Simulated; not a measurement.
## In2O (model cell, started as cuprite): following an unstable mode

Which phase does In2O (model cell, started as cuprite) fall into along its unstable mode, and how much energy does it gain?

Calculated with an electronic-structure code; DFT PBEsol, scalar-relativistic, plane waves, PAW.

The structure was built from a prototype and need not be the compound's stable phase.

### 1. The starting structure

The structure is cubic, space group Pn-3m (No. 224). The conventional cell has a = 5.024 Å, b = 5.024 Å, c = 5.024 Å, α = 90.00°, β = 90.00°, γ = 90.00°. Nearest to O lie 4 In at 2.18 Å. Nearest to In lie 2 O at 2.18 Å. Farther neighbours and most contacts between anions are not listed.

### 2. Phonons on a q mesh

The cell comes from relaxations at this level that are not shown. Stability and thermal properties need the whole zone. Linear response on a 2×2×2 q mesh gives force constants as far as a supercell of that size would.

The input, input.yaml:

```yaml
crystal:
  lattice:
    - [5.0239327562, 0.0, 0.0]
    - [0.0, 5.0239327562, 0.0]
    - [0.0, 0.0, 5.0239327562]
  atoms:
    - { symbol: O, position: [0.0, 0.0, 0.0] }
    - { symbol: O, position: [0.5, 0.5, 0.5] }
    - { symbol: In, position: [0.25, 0.25, 0.25] }
    - { symbol: In, position: [0.75, 0.75, 0.25] }
    - { symbol: In, position: [0.75, 0.25, 0.75] }
    - { symbol: In, position: [0.25, 0.75, 0.75] }
kpoints:
  mp_grid: { grid: [8, 8, 8] }
hamiltonian:
  xc: pbesol
scf:
  occupations: { method: methfessel_paxton, width: 0.2 }
output:
  eigenvalues: true
phonons:
  method: dfpt
  qmesh: [2, 2, 2]
  temperatures: { t_max: 1000, t_step: 50 }
  qpath:
    path:
      - [[0.0, 0.0, 0.0], [0.0, 0.5, 0.0], [0.5, 0.5, 0.0], [0.0, 0.0, 0.0], [0.5, 0.5, 0.5], [0.0, 0.5, 0.0]]
      - [[0.5, 0.5, 0.5], [0.5, 0.5, 0.0]]
    npoints: 10
```

Command:

```console
$ dft run input.yaml --threads 8 --pin off --max-ram 14336MiB --backend cpu --events-out ev --progress --plain --runs-dir out
```

Numbers of over 12 decimals in the logs are rounded to 6 here.

Log:

```text
Warning: phonons: the dynamical matrix that this run interpolates holds no multipole term above the dipole-dipole one, and a site of this crystal is no centre of inversion, so its interpolated transverse optical and acoustic branches and sound speeds can stay off near Gamma, and the density of states and the thermodynamics with them. What a run solves at a wave vector of phonons.qpoints, Gamma apart, where the deck admits one, is free of this, and under fd what a larger phonons.supercell samples
Engine: dft, x86_64-unknown-linux-gnu
Pseudopotentials: kind: paw
Pseudopotential: O, paw, valence charge 6, recommended cutoff 420 eV (normal), O.paw
Pseudopotential: In, paw, valence charge 13, recommended cutoff 420 eV (normal), In.paw
Functional definition: PBEsol
  exchange = pbesol_x
  correlation = pbesol_c
Crystal: 6 atoms, lattice volume = 126.804 Å³
Basis set: ecut = 420 eV, 2517 PW (Γ), exchange–correlation on 72×72×72 points (8 copies of the dense FFT grid, shifted against one another)
Bands: 39, of which v1, the nominal top of the filled ones, is band 32 counted from 1 (31 counted from 0)
Symmetry: 48 space group operations
k-points: 35 of 512
Non-local potential: O, projectors of the file, l = 0: 2, l = 1: 2, l = 2: 1
Non-local potential: In, projectors of the file, l = 0: 2, l = 1: 2, l = 2: 2, l = 3: 2
PAW form: soft (Blöchl's): semilocal exchange-correlation on the pseudo side does not see the compensation charge
PAW frozen core: O, regenerated for the run's functional, and the local potential with it (the file was generated under x = pbe(κ = 0.804, μ = 0.219515), c = pbe(β = 0.066725))
PAW frozen core: In, regenerated for the run's functional, and the local potential with it (the file was generated under x = pbe(κ = 0.804, μ = 0.219515), c = pbe(β = 0.066725))
PAW one-centre angular grid: O, 110 points (default); XC on 64 Gauss nodes
PAW one-centre angular grid: In, 590 points (default); XC on 64 Gauss nodes
Initial density: superposition of atomic densities (neutral atoms: chi_scale 0, normalization atom), corrected by the library's trained network
Initial wavefunctions: pseudopotential atomic-orbital guess
Functional: x = pbesol(κ = 0.804, μ = 0.123457), c = pbesol(β = 0.046)
SCF iter   1: F=—  HF=-23220.107093 eV  |F-HF|=—  |Δ(HF+E_count)|=         —  Δρ=1.05e-2  dr2=1.05e-1  ethr=1.77e-3  ⟨swp⟩=7.0  Hψ=5558  notcnv=0
preconditioner: auto → Kerker (q_TF=auto, 2.434 Å⁻¹)  [metal: Δε(μ)=0.031 eV  Ē_g=14.279 eV  σ=0.200 eV  W_gap=0.13  n_scr=26 (ndim 8)  ℏωp=26.4 eV  f_vac=0.000  D(μ)=2.59/eV (n_scr^D=18)]
SCF iter   2: F=—  HF=-23220.084540 eV  |F-HF|=—  |Δ(HF+E_count)|=   2.26e-2  S|Δr|=    0.00e0  Δρ=4.43e-3  dr2=1.99e-2  ethr=1.64e-4  ⟨swp⟩=2.0  Hψ=2751  notcnv=0
SCF iter   3: F=—  HF=-23220.081403 eV  |F-HF|=—  |Δ(HF+E_count)|=   3.14e-3  S|Δr|=    0.00e0  Δρ=1.16e-3  dr2=1.60e-3  ethr=3.11e-5  ⟨swp⟩=3.0  Hψ=2514  notcnv=0
SCF iter   4: F=—  HF=-23220.081311 eV  |F-HF|=—  |Δ(HF+E_count)|=   9.22e-5  S|Δr|=    0.00e0  Δρ=1.69e-4  dr2=3.99e-5  ethr=2.49e-6  ⟨swp⟩=1.2  Hψ=1497  notcnv=0
SCF iter   5: F=—  HF=-23220.081315 eV  |F-HF|=—  |Δ(HF+E_count)|=   4.47e-6  S|Δr|=    0.00e0  Δρ=3.74e-5  dr2=1.62e-6  ethr=6.24e-8  ⟨swp⟩=2.1  Hψ=2446  notcnv=0
SCF iter   6: F=—  HF=-23220.081315 eV  |F-HF|=—  |Δ(HF+E_count)|=   1.66e-7  S|Δr|=    0.00e0  Δρ=9.71e-6  dr2=1.73e-7  ethr=2.53e-9  ⟨swp⟩=2.5  Hψ=2437  notcnv=0
SCF iter   7: F=—  HF=-23220.081315 eV  |F-HF|=—  |Δ(HF+E_count)|=   3.94e-8  S|Δr|=    0.00e0  Δρ=2.79e-6  dr2=1.17e-8  ethr=2.70e-10  ⟨swp⟩=2.5  Hψ=2160  notcnv=0
SCF iter   8: F=—  HF=-23220.081315 eV  |F-HF|=—  |Δ(HF+E_count)|=  8.73e-10  S|Δr|=    0.00e0  Δρ=7.53e-7  dr2=9.22e-10  ethr=1.83e-11  ⟨swp⟩=2.3  Hψ=2345  notcnv=0
SCF iter   9: F=—  HF=-23220.081315 eV  |F-HF|=—  |Δ(HF+E_count)|=  1.42e-10  S|Δr|=    0.00e0  Δρ=1.36e-7  dr2=3.12e-11  ethr=1.44e-12  ⟨swp⟩=2.1  Hψ=2338  notcnv=0
SCF iter  10: F=-23220.081315 eV  HF=-23220.081315 eV  |F-HF|=3.64e-12  |Δ(HF+E_count)|=  3.64e-12  S|Δr|=    0.00e0  Δρ=3.52e-8  dr2=2.80e-12  ethr=1.00e-12  ⟨swp⟩=9.7  Hψ=6128  notcnv=0
SCF 1 converged in 10 iterations: F = -23220.081315 eV  dr2 = 2.80e-12
  greatest PAW one-centre occupation: 0.986 electrons in one spin orbital (limit 2), on the In atom at site 2 (counted from 0), in its partial waves of l = 2
Initial density: read from a saved state, or passed on in memory by an earlier SCF of this step, an earlier step, the calling program or the single point that the run made first
iter 1 solved again at ethr=1.68e-8 eV; its pass at ethr=3.10e-3 eV (dr2=1.07e-5 eV) is discarded
SCF iter   1: F=—  HF=-23220.081312 eV  |F-HF|=—  |Δ(HF+E_count)|=         —  Δρ=2.28e-7  dr2=3.72e-11  ethr=1.68e-8  ⟨swp⟩=3.5  Hψ=9546  notcnv=0
eigensolver tolerance schedule: the retry pair's looser diagonalisation over-reported the residual by 288201.45 of it (diagonalisation noise at an unbounded share of the residual, at the tolerance the schedule requests for it); recorded, not acted on — ethr = c·dr2/N_el stays at c = 1.0e-1
preconditioner: auto → Kerker (q_TF=auto, 2.434 Å⁻¹)  [metal: Δε(μ)=0.078 eV  Ē_g=14.386 eV  σ=0.200 eV  W_gap=0.32  n_scr=26 (ndim 8)  ℏωp=26.4 eV  f_vac=0.000  D(μ)=2.52/eV (n_scr^D=18)]
SCF iter   2: F=—  HF=-23220.081315 eV  |F-HF|=—  |Δ(HF+E_count)|=   3.46e-6  S|Δr|=    0.00e0  Δρ=1.49e-7  dr2=2.04e-11  ethr=1.00e-12  ⟨swp⟩=3.1  Hψ=3440  notcnv=0
SCF iter   3: F=-23220.081315 eV  HF=-23220.081315 eV  |F-HF|=1.09e-11  |Δ(HF+E_count)|=    0.00e0  S|Δr|=    0.00e0  Δρ=9.40e-8  dr2=8.66e-12  ethr=1.00e-12  ⟨swp⟩=4.1  Hψ=3981  notcnv=0
SCF 2 converged in 3 iterations: F = -23220.081315 eV  dr2 = 8.66e-12
phonons: the bands overlap, so this run is a metal and interpolates without the dipole-dipole term. If the crystal is really an insulator or semiconductor, its LO-TO splitting is missing
NSCF: frozen V_eff on 35 k-points
NSCF: frozen V_eff on 150 k-points
DFPT response loops at q = (0, 0, 0) (fractional): preconditioner auto → Kerker (q_TF=auto, 2.434 Å⁻¹) (partly filled bands, converged f_vac=0.000); β = 1.00, the filter's whole step (`scf.mixing.beta` (0.50) is not read by the response loops under this deck's `scf.mixing.preconditioner`; to damp them name `kerker` or `kerker_dos`, under which they read `scf.mixing.beta`, and type it under 1.00, their step now; both keys bind the ground state too); Broyden in place of MSR1
NSCF: frozen V_eff on 520 k-points
DFPT response loops at q = (0, 0, -0.5) (fractional): mixed as the last ones told, above
NSCF: frozen V_eff on 520 k-points
DFPT response loops at q = (0, -0.5, -0.5) (fractional): mixed as the last ones told, above
NSCF: frozen V_eff on 300 k-points
DFPT response loops at q = (-0.5, -0.5, -0.5) (fractional): mixed as the last ones told, above
SCF converged after 10 iterations
Stability not checked: this state was not tested for a lower state beside it, because cold or Methfessel-Paxton smearing, or corrected tetrahedra, fill the levels in a way that the test cannot read (fill_not_monotonic; see scf.lower_state_search)
Free energy (F): -23220.081315 eV
Harris-Foulkes:  -23220.081315 eV  (|F-HF|=3.64e-12)
Internal energy: -23220.089060 eV  (E = F + TS)
E sigma→0 (E₀):  -23220.083252 eV
Entropy (-TS):   0.007744 eV (1.291 meV/atom)
Fermi energy:    8.846321 eV
--- Per-component energies (eV) ---
  E_band       = -163.598250
  E_kinetic    = 1318.491186
  E_local      = -5409.655601  (includes V_loc(G=0)·N_el)
  E_nonlocal   = 1574.548197
  E_hartree    = 2109.865780
  E_xc         = -995.265216
  E_vxc        = -580.900799  (∫ρ·V_xc dr)
  E_paw        = -16643.297020  (= ΣΔE_a)
  E_vpaw       = -1285.817587  (= ΣTr[D̂ρ^β])
  E_aug_tail   = 0.004834  (compensation charges beyond the density's cutoff)
  E_ewald      = -5175.795405
  E_core_change = 1.014186  (= ΣΔE_core)
  E_smearing   = 0.007744  (= −TS)
  E_closure    = -0.000000  (closes the sum)
  Σ components = -23220.081315   (vs F -23220.081315, Δ=0.00e0)
--- Band table (eV; the first three rows and the last of 35) ---
  k-point 0: bands = [... 28 lower, 3.9810, 7.0398, 7.0398, 10.2000, 10.2000, 10.2000, 12.3530, 12.3530, ... 3 higher]
  k-point 1: bands = [... 28 lower, 4.2981, 7.1549, 7.2714, 10.0001, 10.1113, 10.1113, 11.7973, 12.2075, ... 3 higher]
  k-point 2: bands = [... 28 lower, 4.9540, 7.4958, 7.5365, 9.9080, 9.9080, 9.9297, 10.7599, 11.9247, ... 3 higher]
  k-point 34: bands = [... 28 lower, 8.0979, 8.1364, 8.1364, 8.1364, 8.5423, 8.5423, 8.5423, 10.9316, ... 3 higher]
--- Phonons (Γ-DFPT): 2 representative perturbations + reference (Σ response iterations 7) ---
  ASR residual: 1.409e-5 → 0.000e0 eV/Å²; symmetrization residual: 3.128e-6 eV/Å²
  ASR residual per site (eV/Å²): 1.41e-5 1.41e-5 4.28e-6 4.28e-6 4.28e-6 4.28e-6
  Γ frequencies (cm⁻¹): -86.65 -86.65 -86.65 -80.65 -80.65 -80.65 -79.78 -79.78 0.00 0.00 0.00 179.08 179.08 179.08 215.06 314.06 314.06 314.06
--- Phonons (arbitrary-q DFPT): 4 irreducible q on the 2×2×2 mesh ---
  q = [0.0000, 0.0000, 0.0000] (star 1, of the zone-centre solve; hermiticity 1.27e-6, symmetrization 1.03e-12): -86.65 -86.65 -86.65 -80.65 -80.65 -80.65 -79.78 -79.78 -0.00 -0.00 0.00 179.08 179.08 179.08 215.06 314.06 314.06 314.06
  q = [0.0000, 0.0000, -0.5000] (star 3, 4 solved perturbations in 610 linear systems a pass and spin channel, the states on 260 of 512 k-point pairs; hermiticity 1.16e-6, symmetrization 2.01e-12): -208.70 -208.70 -91.73 -91.73 -80.63 -80.63 -60.82 -60.82 -40.59 -40.59 -32.16 -32.16 117.75 117.75 243.43 243.43 330.01 330.01
  q = [0.0000, -0.5000, -0.5000] (star 3, 4 solved perturbations in 610 linear systems a pass and spin channel, the states on 260 of 512 k-point pairs; hermiticity 1.50e-6, symmetrization 8.38e-13): -152.35 -152.35 -135.16 -135.16 -78.60 -78.60 -67.33 -67.33 41.00 41.00 53.74 53.74 54.80 54.80 218.48 218.48 346.01 346.01
  q = [-0.5000, -0.5000, -0.5000] (star 1, 2 solved perturbations in 225 linear systems a pass and spin channel, the states on 150 of 512 k-point pairs; hermiticity 9.41e-7, symmetrization 3.57e-12): -92.96 -92.96 -92.96 -82.87 -82.87 -82.87 -42.99 -42.99 61.33 61.33 61.33 175.89 175.89 175.89 222.17 347.50 347.50 347.50
  sum rule: each row above includes the acoustic sum rule's correction from the zone centre's row sums; it moved no ω² by more than (0.49 cm⁻¹)²
  mesh force constants: q→R imaginary residual 2.68e-17; ASR residual 1.409e-5 → 0.000e0 eV/Å²; symmetrization residual 7.994e-15 eV/Å²
  interpolated dispersion: 62 rows × 18 modes
  density of states and harmonic sums: on the 12×12×12 q-mesh, interpolated from the force constants of a 2×2×2 supercell (no non-analytic term)
  largest difference from the sums on the solved wave vectors: F 1.57e-1 eV, S 1.86e-4 and C_V 4.14e-5 eV/K
  zero-point energy: 0.091846 eV/cell   skipped modes (ω ≤ 0): 800, of them read as no rigid motion or as one in doubt: 797 (9.542e0 modes/cell left out, lowest -208.70 cm⁻¹)   left out of the sums: 5.30e-1 of the cell's modes: C_V's classical limit lies that fraction below 3 k_B per atom; for a crystal, a wire or a layer, F and S can be off by more, and a phonons.interpolated_qmesh denser along its periods is the remedy for the sampling
```

It took 2.2 min on 8 threads of Intel Xeon Platinum 8488C (Sapphire Rapids), shared host; peak memory 3.5 GiB.

The column dr2 measures how far the density is from self-consistency, as an energy; F and HF (Harris–Foulkes) agree once it is small.

Numbers from this step:

| Item | Value |
| --- | --- |
| volume per atom | 21.13 Å³ |
| gap on the k-mesh | 0 eV |
| sum-rule residual before enforcement | 1.41e-5 eV/Å² |
| lowest frequency on the path | -208.7 cm⁻¹ |
| point group | m-3m |
| highest frequency on the path or at a solved wavevector | 348.1 cm⁻¹ |
| highest optical mode at the zone centre (no LO-TO term) | 314.1 cm⁻¹ |
| lowest optical zone-centre mode | -86.65 cm⁻¹ |
| lowest mode on the q mesh (acoustic modes at Γ apart) | -208.7 cm⁻¹ |

Frequencies (cm⁻¹) solved at each irreducible wavevector; negative means imaginary. Frequencies by wavevector, by row:

| q in reciprocal lattice units | star | mode 1 | mode 2 | mode 3 | mode 4 | mode 16 | mode 17 | mode 18 |
| --- | --- | --- | --- | --- | --- | --- | --- | --- |
| 0 0 0 | 1 | -86.7 | -86.7 | -86.7 | -80.7 | 314.1 | 314.1 | 314.1 |
| 0 0 -0.5 | 3 | -208.7 | -208.7 | -91.7 | -91.7 | 243.4 | 330 | 330 |
| 0 -0.5 -0.5 | 3 | -152.3 | -152.3 | -135.2 | -135.2 | 218.5 | 346 | 346 |
| -0.5 -0.5 -0.5 | 1 | -93 | -93 | -93 | -82.9 | 347.5 | 347.5 | 347.5 |

Interpolated from a 2×2×2 q mesh. Phonon branches along the path, in cm⁻¹:

| point | branch 1 | branch 2 | branch 3 | branch 4 | branch 15 | branch 16 | branch 17 | branch 18 |
| --- | --- | --- | --- | --- | --- | --- | --- | --- |
| Γ | -87 | -87 | -87 | -81 | 215 | 314 | 314 | 314 |
| halfway | -136 | -136 | -87 | -87 | 218 | 290 | 327 | 327 |
| X | -209 | -209 | -92 | -92 | 243 | 243 | 330 | 330 |
| halfway | -194 | -194 | -100 | -100 | 234 | 234 | 336 | 336 |
| M | -152 | -152 | -135 | -135 | 218 | 218 | 346 | 346 |
| halfway | -176 | -131 | -106 | -88 | 211 | 288 | 320 | 336 |
| Γ | -87 | -87 | -87 | -81 | 215 | 314 | 314 | 314 |
| halfway | -149 | -119 | -119 | -88 | 210 | 313 | 324 | 324 |
| R | -93 | -93 | -93 | -83 | 222 | 348 | 348 | 348 |
| halfway | -160 | -136 | -106 | -102 | 218 | 290 | 327 | 344 |
| X | -209 | -209 | -92 | -92 | 243 | 243 | 330 | 330 |
| jump to R | -93 | -93 | -93 | -83 | 222 | 348 | 348 | 348 |
| halfway | -113 | -113 | -105 | -81 | 217 | 292 | 348 | 348 |
| M | -152 | -152 | -135 | -135 | 218 | 218 | 346 | 346 |

Symmetry leaves 4 wavevectors to solve. The lowest mode among them, the acoustic zeros apart, lies at q = (0, 0, -0.5) and is imaginary, 208.7i cm⁻¹, so the energy falls along it.

### 3. The mode frozen in, largest atomic shift 0 Å

The mode followed lies at q = (0, 0, -0.5) with frequency 208.7i cm⁻¹ and is 2-fold degenerate, the softest among the wavevectors solved. At small amplitude the distorted cell has space group no. 91 by a symmetry search on the positions. The undistorted cell that holds it gives the zero of energy on the same k mesh.

System of this step: In2O (model cell, started as cuprite). Symmetry: Pn-3m, No. 224, cubic system. The conventional cell has a = 5.024 Å, b = 5.024 Å, c = 5.024 Å, α = 90.00°, β = 90.00°, γ = 90.00°. O has 4 In at 2.18 Å nearest. Nearest to In lie 2 O at 2.18 Å. Farther neighbours and most contacts between anions are not listed.

The input, input.yaml:

```yaml
crystal:
  lattice:
    - [5.0239327562, 0.0, 0.0]
    - [0.0, 5.0239327562, 0.0]
    - [0.0, 0.0, 10.0478655124]
  atoms:
    - { symbol: O, position: [0.0, 0.0, 0.0] }
    - { symbol: O, position: [0.0, 0.0, 0.5] }
    - { symbol: O, position: [0.5, 0.5, 0.25] }
    - { symbol: O, position: [0.5, 0.5, 0.75] }
    - { symbol: In, position: [0.25, 0.25, 0.125] }
    - { symbol: In, position: [0.25, 0.25, 0.625] }
    - { symbol: In, position: [0.75, 0.75, 0.125] }
    - { symbol: In, position: [0.75, 0.75, 0.625] }
    - { symbol: In, position: [0.75, 0.25, 0.375] }
    - { symbol: In, position: [0.75, 0.25, 0.875] }
    - { symbol: In, position: [0.25, 0.75, 0.375] }
    - { symbol: In, position: [0.25, 0.75, 0.875] }
kpoints:
  mp_grid: { grid: [8, 8, 4] }
hamiltonian:
  xc: pbesol
scf:
  occupations: { method: methfessel_paxton, width: 0.2 }
output:
  forces: true
  stress: true
  eigenvalues: true
```

Log:

```text
[...]
Crystal: 12 atoms, lattice volume = 253.607 Å³
Basis set: ecut = 420 eV, 5013 PW (Γ), exchange–correlation on 72×72×144 points (8 copies of the dense FFT grid, shifted against one another)
Bands: 77, of which v1, the nominal top of the filled ones, is band 64 counted from 1 (63 counted from 0)
Symmetry: 32 space group operations
[...]
k-points: 45 of 256
[...]
k-point 0: bands = [... 60 lower, 7.0398, 8.8007, 8.8007, 9.6450, 9.6450, 10.2000, 10.2000, 10.2000, ... 9 higher]
  k-point 1: bands = [... 60 lower, 7.2714, 8.0507, 9.7192, 9.7193, 9.7193, 10.0001, 10.1114, 10.1114, ... 9 higher]
  k-point 2: bands = [... 60 lower, 7.5365, 7.5365, 9.9081, 9.9081, 9.9081, 9.9081, 9.9298, 9.9298, ... 9 higher]
  k-point 44: bands = [... 60 lower, 8.3943, 8.3943, 8.3943, 8.3943, 8.8213, 8.8213, 8.8213, 8.8213, ... 9 higher]
[key lines of the parts left out:]
SCF converged after 7 iterations
Free energy (F): -46440.162631 eV
Fermi energy:    8.846346 eV
P = ⅓ Tr σ = -0.0019 GPa (-0.019 kbar)
```

Run time: 4.1 s. Hardware: 8 threads; peak memory 1.6 GiB.

This step gave:

- pressure: -0.001851 GPa
- energy from the undistorted cell: 0 meV/atom

The run ends at a pressure of 0.00 GPa.

### 4. The mode frozen in, largest atomic shift 0.22 Å

The atoms are moved along the unstable eigenvector, the largest shift by 0.22 Å, with the cell fixed.

The input, input.yaml:

```yaml
crystal:
  lattice:
    - [5.0239327562, 0.0, 0.0]
    - [0.0, 5.0239327562, 0.0]
    - [0.0, 0.0, 10.0478655124]
  atoms:
    - { symbol: O, position: [0.0, 0.043790395, 0.0] }
    - { symbol: O, position: [0.0, -0.043790395, 0.5] }
    - { symbol: O, position: [0.456209605, 0.5, 0.25] }
    - { symbol: O, position: [0.543790395, 0.5, 0.75] }
    - { symbol: In, position: [0.2516277097, 0.2483722903, 0.125] }
    - { symbol: In, position: [0.2483722903, 0.2516277097, 0.625] }
    - { symbol: In, position: [0.7516277097, 0.7483722903, 0.125] }
    - { symbol: In, position: [0.7483722903, 0.7516277097, 0.625] }
    - { symbol: In, position: [0.7516277097, 0.2516277097, 0.375] }
    - { symbol: In, position: [0.7483722903, 0.2483722903, 0.875] }
    - { symbol: In, position: [0.2516277097, 0.7516277097, 0.375] }
    - { symbol: In, position: [0.2483722903, 0.7483722903, 0.875] }
kpoints:
  mp_grid: { grid: [8, 8, 4] }
hamiltonian:
  xc: pbesol
scf:
  occupations: { method: methfessel_paxton, width: 0.2 }
output:
  forces: true
  stress: true
  eigenvalues: true
```

Log:

```text
[...]
Crystal: 12 atoms, lattice volume = 253.607 Å³
Basis set: ecut = 420 eV, 5013 PW (Γ), exchange–correlation on 72×72×144 points (8 copies of the dense FFT grid, shifted against one another)
Bands: 77, of which v1, the nominal top of the filled ones, is band 64 counted from 1 (63 counted from 0)
Symmetry: 8 space group operations
[...]
k-point 0: bands = [... 60 lower, 7.0854, 8.7650, 8.7650, 9.1305, 9.6540, 10.2567, 10.2567, 10.8172, ... 9 higher]
  k-point 1: bands = [... 60 lower, 7.2664, 8.0284, 9.2115, 9.6257, 9.7263, 10.1263, 10.2345, 10.6053, ... 9 higher]
  k-point 2: bands = [... 60 lower, 7.4779, 7.4779, 9.5698, 9.5698, 9.9127, 9.9127, 10.3787, 10.3787, ... 9 higher]
  k-point 44: bands = [... 60 lower, 8.2847, 8.2847, 8.3912, 8.3912, 8.7810, 8.7810, 9.0575, 9.0575, ... 9 higher]
[key lines of the parts left out:]
SCF converged after 8 iterations
Free energy (F): -46440.290193 eV
Fermi energy:    8.885718 eV
P = ⅓ Tr σ = 1.2948 GPa (12.948 kbar)
```

Wall time 6.2 s (8 threads); peak memory 1.4 GiB; 47 s of CPU time.

Numbers from this step:

```yaml
pressure: 1.295 GPa
energy_from_the_undistorted_cell: -10.35 meV/atom
```

The energy, extrapolated to zero smearing, is -10.35 meV/atom against the undistorted cell.

The run ends at a pressure of 1.29 GPa, with forces up to 0.37 eV/Å.

[end of part 1 of 2]

[Logs are printed without paths, hosts, clocks, repeated set-up lines and the standing remarks that a program may print on its own settings, such as how far it seeks lower states.]

[Hosts, paths, dates, database ids (printed as entryN), source tags and the programs' standing remarks are cut or masked in the printed files.]
